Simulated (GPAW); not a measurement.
# Core-hole calculation of the O K edge in LiTi2O4 (Fd-3m)

What does one-electron theory with a core hole give for the O K edge of LiTi2O4 (Fd-3m)?

Method: X-ray absorption from dipole matrix elements to empty bands, plane-wave PAW LDA, in GPAW 26.7.0.

### Step 1. The starting structure

It takes space group Fd-3m (No. 227, cubic). The conventional cell has a = 8.391 Å, b = 8.391 Å, c = 8.391 Å, α = 90.00°, β = 90.00°, γ = 90.00°. Nearest to Ti lie 6 O at 1.98 Å. Nearest to O lie 3 Ti at 1.98 Å and 1 Li at 2.03 Å. Nearest to Li lie 4 O at 2.03 Å. Farther neighbours and most contacts between anions are not listed.

### Step 2. The field without a hole

A plain self-consistent run shows whether there is a gap, which decides the set-up of the core-hole run.

Contents of scf.py:

```python
import numpy as np
from ase import Atoms
from ase.parallel import parprint, paropen
from gpaw import GPAW, PW, FermiDirac, Mixer, MixerDif, setup_paths
from gpaw.test import gen
setup_paths.insert(0, '.')
gen('O', name='nch1s', xcname='LDA', corehole=(1, 0, 0), write_xml=True)
from gpaw.mpi import world
world.barrier()

atoms = Atoms('Ti4O8Li2',
    cell=[[0, 4.1955, 4.1955],
     [4.1955, 0, 4.1955],
     [4.1955, 4.1955, 0]],
    scaled_positions=[[0.125, 0.625, 0.125],
     [0.125, 0.125, 0.625],
     [0.625, 0.125, 0.125],
     [0.125, 0.125, 0.125],
     [0.36, 0.36, 0.92],
     [0.89, 0.33, 0.89],
     [0.36, 0.36, 0.36],
     [0.33, 0.89, 0.89],
     [0.36, 0.92, 0.36],
     [0.89, 0.89, 0.33],
     [0.92, 0.36, 0.36],
     [0.89, 0.89, 0.89],
     [0.75, 0.75, 0.75],
     [0.5, 0.5, 0.5]],
    pbc=True)
atoms.calc = calc = GPAW(legacy_gpaw=True, mode=PW(500), xc='LDA', setups={4: 'nch1s'},
    kpts={'size': (5, 5, 5), 'gamma': True}, occupations=FermiDirac(0.05),
    charge=0, mixer=Mixer(0.1, 5, 50), maxiter=150,
    convergence={'density': 0.0001}, txt='scf.txt')
energy = atoms.get_potential_energy() + calc.get_reference_energy()
ef = calc.get_fermi_level()
out = dict(energy=energy, fermi=ef, forces=atoms.get_forces().tolist())
parprint(f'all-electron energy {energy:.4f} eV, Fermi level {ef:.4f} eV')
ev = np.array([[calc.get_eigenvalues(k, s) for k in range(len(calc.get_ibz_k_points()))] for s in range(calc.get_number_of_spins())])
out['homo'], out['lumo'], out['counts'] = ev[ev < ef].max(), ev[ev > ef].min(), sorted(set((ev < ef).sum((0, 2)).tolist()))
out['filled'] = (ev[:, 0] < ef).sum(1).tolist()
import json
with paropen('out.json', 'w') as f:
    json.dump(out, f)
```

Started as:

```bash
OMP_NUM_THREADS=1 mpirun -n 4 gpaw python scf.py
```

Numbers of over 12 decimals in the logs are rounded to 6 here.

Log:

```text
Input parameters:
  convergence: {density: 0.0001}
  kpts: {gamma: True,
         size: (5, 5, 5)}
  maxiter: 150
  mixer: {backend: pulay,
          beta: 0.1,
          method: separate,
          nmaxold: 5,
          weight: 50}
  mode: {ecut: 500.0,
         name: pw}
  occupations: {fixmagmom: False,
                name: fermi-dirac,
                width: 0.05}
  setups: {4: nch1s}

Initialize ...

[... PAW data sets ...]

Reference energy: -109318.278375  # eV

Spin-paired calculation

[... convergence settings ...]
Symmetries present (total): 6
  [... symmetry matrices ...]

125 k-points: 5 x 5 x 5 Monkhorst-Pack grid
19 k-points in the irreducible part of the Brillouin zone
       k-points in crystal coordinates                weights
   0:     0.00000000    0.00000000    0.00000000          1/125
   1:     0.00000000    0.00000000    0.20000000          2/125
   2:     0.00000000    0.00000000    0.40000000          2/125
   3:     0.20000000    0.20000000   -0.40000000          6/125
   4:     0.20000000    0.20000000   -0.20000000          6/125
   5:     0.20000000    0.20000000    0.00000000          6/125
   6:     0.20000000    0.20000000    0.20000000          6/125
   7:     0.20000000    0.20000000    0.40000000          6/125
   8:     0.40000000   -0.20000000    0.00000000         12/125
   9:     0.40000000   -0.20000000    0.20000000         12/125
          ...
  18:     0.40000000    0.40000000    0.40000000          6/125

Wave functions: Plane wave expansion
  Cutoff energy: 500.000 eV
  Number of coefficients (min, max): 3719, 3768
  Pulay-stress correction: 0.000000 eV/Ang^3 (de/decut=0.000000)
  Using FFTW library
  Wavefunction extrapolation:
    Improved wavefunction reuse through dual PAW basis

Occupation numbers: Fermi-Dirac:
  width: 0.0500  # eV

Eigensolver
   Davidson(niter=2)

Densities:
  Coarse grid: 32*32*32 grid
  Fine grid: 64*64*64 grid
  Total Charge: 0.000000

Density mixing:
  Method: separate
  Backend: pulay
  Linear mixing parameter: 0.1
  old densities: 5
  Width of damping distribution: 1.1
  Damping of long wavelength oscillations: 50

[... Hamiltonian set-up ...]
Number of atoms: 14
Number of atomic orbitals: 92
Number of bands in calculation: 63
Number of valence electrons: 98
Bands to converge: occupied

... initialized

Initializing position-dependent things.

Density initialized from atomic densities
Creating initial wave functions:
  63 bands from LCAO basis set

                           O
                    O
                       Li
               O     O
                          O
                   O
                 Li O

        Ti   O
            Ti
              Ti
       Ti

Atomic positions and initial magnetic moments

Positions:
   0 Ti     3.146625    1.048875    3.146625    ( 0.0000,  0.0000,  0.0000)
   1 Ti     3.146625    3.146625    1.048875    ( 0.0000,  0.0000,  0.0000)
   2 Ti     1.048875    3.146625    3.146625    ( 0.0000,  0.0000,  0.0000)
   3 Ti     1.048875    1.048875    1.048875    ( 0.0000,  0.0000,  0.0000)
   4 O      5.370240    5.370240    3.020760    ( 0.0000,  0.0000,  0.0000)
   5 O      5.118510    7.467990    5.118510    ( 0.0000,  0.0000,  0.0000)
   6 O      3.020760    3.020760    3.020760    ( 0.0000,  0.0000,  0.0000)
[...]
11 O      7.467990    7.467990    7.467990    ( 0.0000,  0.0000,  0.0000)
  12 Li     6.293250    6.293250    6.293250    ( 0.0000,  0.0000,  0.0000)
  13 Li     4.195500    4.195500    4.195500    ( 0.0000,  0.0000,  0.0000)

Unit cell:
           periodic     x           y           z      points  spacing
  1. axis:    yes    0.000000    4.195500    4.195500    32     0.1514
  2. axis:    yes    4.195500    0.000000    4.195500    32     0.1514
  3. axis:    yes    4.195500    4.195500    0.000000    32     0.1514

  Lengths:   5.933333   5.933333   5.933333
  Angles:   60.000000  60.000000  60.000000

Effective grid spacing dv^(1/3) = 0.1652

iter:   1  -132.893869
iter:   2  -125.062751   -0.68  -0.94
iter:   3  -119.508871   +0.17  -1.05
iter:   4  -119.684499   -1.04  -1.43
iter:   5  -120.054996   -1.63  -1.41
iter:   6  -119.641321   -0.64  -1.61
iter:   7  -119.486554   -1.61  -1.93
iter:   8  -119.389076   -2.41  -2.09
iter:   9  -119.401103   -3.11  -2.65
iter:  10  -119.395415c  -4.27  -2.53
iter:  11  -119.385313c  -2.83  -2.59
iter:  12  -119.386087c  -3.34  -3.32
iter:  13  -119.386037c  -4.31  -3.62
iter:  14  -119.386061c  -4.68  -3.59
iter:  15  -119.386143c  -4.83  -3.90
iter:  16  -119.386042c  -5.45  -3.72
iter:  17  -119.386041c  -6.08  -4.14c
iter:  18  -119.386046c  -6.48  -4.26c
iter:  19  -119.386056c  -6.37  -4.24c
iter:  20  -119.386042c  -6.45  -4.07c
iter:  21  -119.386039c  -6.00  -4.31c
iter:  22  -119.386039c  -6.73  -4.91c
iter:  23  -119.386042c  -6.86  -5.00c
iter:  24  -119.386040c  -7.17  -4.61c
iter:  25  -119.386040c  -7.41c -5.05c

Converged after 25 iterations.

Dipole moment: (-5.646578, -5.646578, -5.646581) |e|*Ang

Energy contributions relative to reference atoms: (reference = -109318.278375)

Kinetic:       +107.998645
Potential:     -117.524020
External:        +0.000000
XC:            -110.136076
Entropy (-ST):   -0.040649
Local:           +0.295736
SIC:             +0.000000
--------------------------
Free energy:   -119.406364
Extrapolated:  -119.386040

Showing only first 2 kpts
 Kpt  Band  Eigenvalues  Occupancy
  0    47      3.44677    2.00000
  0    48      6.12603    2.00000
  0    49      6.12603    2.00000
  0    50      7.52164    0.00007

  1    47      3.41576    2.00000
  1    48      6.39410    1.99999
  1    49      6.39410    1.99999
  1    50      7.58078    0.00002

Fermi level: 7.00678

No gap
No difference between direct/indirect transitions

Forces in eV/Ang:
  0 Ti   -0.00000    0.00000   -0.00000
  1 Ti   -0.00000   -0.00000    0.00000
  2 Ti    0.00000   -0.00000   -0.00000
  3 Ti    0.00000    0.00000    0.00000
  4 O    -0.30988   -0.30988    0.30988
  5 O     0.31004   -0.30997    0.30997
  6 O     0.30997    0.30997    0.31004
[...]
11 O    -0.30997   -0.30997   -0.31004
 12 Li   -0.00001   -0.00001    0.00001
 13 Li    0.00001    0.00001   -0.00001
Scalar-relativistic atomic LDA calculation for O (Oxygen, Z=8)
Core hole in 1s state (1s occupation: 2.0)
300 radial gridpoints.
|------------------------------------------------|
|------------------------------------------------|
[... the atom generator's iteration count ...]

Energy contributions:
-------------------------
Kinetic:      +74.266897
XC:            -7.772280
Potential:   -141.018865
-------------------------
Total:        -74.524248

state      eigenvalue         ekin         rmax
-----------------------------------------------
1s^2.0 :   -18.772897    28.821965        0.130
2s^2.0 :    -0.872866     3.204810        0.874
2p^4.0 :    -0.337925     2.553337        0.813
-----------------------------------------------
(units: Bohr and Hartree)

Generating PAW setup
Kinetic energy of the core from tauc = 57.689706
Cutoffs:
rc(s)=1.300
rc(p)=1.130
rc(d)=1.170
rc(vbar)=1.300
rc(comp)=1.260
rc(nct)=1.300

Kinetic energy of the core states: 57.643930
Charge: 0.0
Core electrons: 2.0
Valence electrons: 6.0
Pseudo-core charge: 0.000776
Shape function alpha=6.299
Pseudo-electron charge 5.666261
state    eigenvalue         norm
--------------------------------
2s(2) :    -0.872866     1.079797
*s    :     0.127134
2p(4) :    -0.337925     0.876472
*p    :     0.662075
*d    :     0.000000
--------------------------------

Diagonalizing with gridspacing h=0.050

state   all-electron     PAW
-------------------------------
2s:      -0.872866    -0.873954
2p:      -0.337925    -0.341740
*d:                    0.050276
*f:                    0.077289
-------------------------------
all-electron energy -109437.6644 eV, Fermi level 7.0068 eV
```

The job ended after 43 s (4 MPI ranks of Arm Neoverse V2, shared host; peak memory 0.3 GiB).

The mesh shows no gap, so the system is treated as a metal and the core electron is put at the Fermi level (neutral cell).

### Step 3. Reference energy of the cell

The photon energy needs a difference of total energies, so the cell and mesh of the coming hole run are first run without a hole.

scf.py: that of step 2 with these lines changed.

```diff
@@ -30,3 +30,3 @@
 atoms.calc = calc = GPAW(legacy_gpaw=True, mode=PW(500), xc='LDA', setups={4: 'nch1s'},
-    kpts={'size': (5, 5, 5), 'gamma': True}, occupations=FermiDirac(0.05),
+    kpts={'size': (5, 5, 5), 'gamma': True}, occupations=FermiDirac(0.1),
     charge=0, mixer=Mixer(0.1, 5, 50), maxiter=150,
```

Log:

```text
Input parameters:
  convergence: {density: 0.0001}
  kpts: {gamma: True,
         size: (5, 5, 5)}
  maxiter: 150
  mixer: {backend: pulay,
          beta: 0.1,
          method: separate,
          nmaxold: 5,
          weight: 50}
  mode: {ecut: 500.0,
         name: pw}
  occupations: {fixmagmom: False,
                name: fermi-dirac,
                width: 0.1}
  setups: {4: nch1s}

Initialize ...

[...]
2s(2) :    -0.872866     1.079797
*s    :     0.127134
2p(4) :    -0.337925     0.876472
*p    :     0.662075
*d    :     0.000000
--------------------------------

Diagonalizing with gridspacing h=0.050

state   all-electron     PAW
-------------------------------
2s:      -0.872866    -0.873954
2p:      -0.337925    -0.341740
*d:                    0.050276
*f:                    0.077289
-------------------------------
all-electron energy -109437.6665 eV, Fermi level 6.9984 eV
[key lines of the parts left out:]
Converged after 25 iterations.
Dipole moment: (-5.644316, -5.644316, -5.644320) |e|*Ang
Free energy:   -119.465889
Fermi level: 6.99844
```

Elapsed: 43 s, on 4 MPI ranks; peak memory 0.3 GiB.

Reference energy: -109437.667 eV with the cores included.

(Continued in part 2 of 2.)

[Banner, clock and machine lines of the logs are left out without a mark of their own.]

[Logs are printed without paths, hosts, clocks, repeated set-up lines and the standing remarks that a program may print on its own settings, such as how far it seeks lower states.]

[Hosts, paths, dates, database ids (printed as entryN), source tags and the programs' standing remarks are cut or masked in the printed files.]

[Lists of maxima count a maximum above −3 eV only where it reaches 4 % of the highest in the window and stands out from its surroundings by 2 % of it (1.5 % where it reaches 55 %); shoulders and weaker maxima are passed over, and of the rest the first, up to two pre-edge ones and the few strongest are named.]
